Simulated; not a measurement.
Rows from a G0W0 calculation on CF/CF/CF (chair multilayer) (G0W0 on PBEsol, plane waves, PAW; PAW set soft_1; 6×6×1 mesh, 245 empty bands, screening to 50 eV, PAW set soft_1 files), in eV. Spin-orbit coupling is left out.

```
row  k  band   start       Σx  Σc at the solution      Vxc
  A  Γ    c1  -4.664  -11.050              -3.620  -16.714
  B  Γ    v3  -7.572  -25.597               3.380  -21.032
  C  Γ    v1  -7.568  -25.617               3.410  -21.049
  D  Γ    c4  -0.187   -0.689              -0.891   -1.744
  E  Γ    c3  -4.256  -11.747              -3.683  -17.629
  F  Γ    c2  -4.474  -11.316              -3.600  -17.062
```

Work out each quasiparticle level and how far it moved.

The quasiparticle equation reads E = start + Σx + Σc(E) − Vxc.

```
row  E (eV)  shift (eV)
  A  -2.621      +2.043
  B  -8.757      −1.185
  C  -8.726      −1.158
  D  -0.024      +0.163
  E  -2.057      +2.200
  F  -2.328      +2.146
```

Limits: not at the basis limit; coarse mesh for a sheet.

Measured cost: 44 s on 8 threads of Arm Neoverse V1, shared host (G0W0, PBEsol, CF, 12 atoms, k-mesh 6×6×1, cutoff 420 eV, 245 empty bands, screening cutoff 50 eV, contour deformation).

[Paths, hosts, dates, memory and timing lines, banners, echoed tables and standing remarks are left out of the program output.]

[Logs are printed without paths, hosts, clocks, repeated set-up lines and the standing remarks that a program may print on its own settings, such as how far it seeks lower states.]

[Runs of the session that timed out or met a known fault of the program may be left out.]

[Cells called generated may have been cut or substituted from an entry of the Crystallography Open Database or the Materials Project.]

[Hosts, paths, dates, database ids (printed as entryN), source tags and the programs' standing remarks are cut or masked in the printed files.]
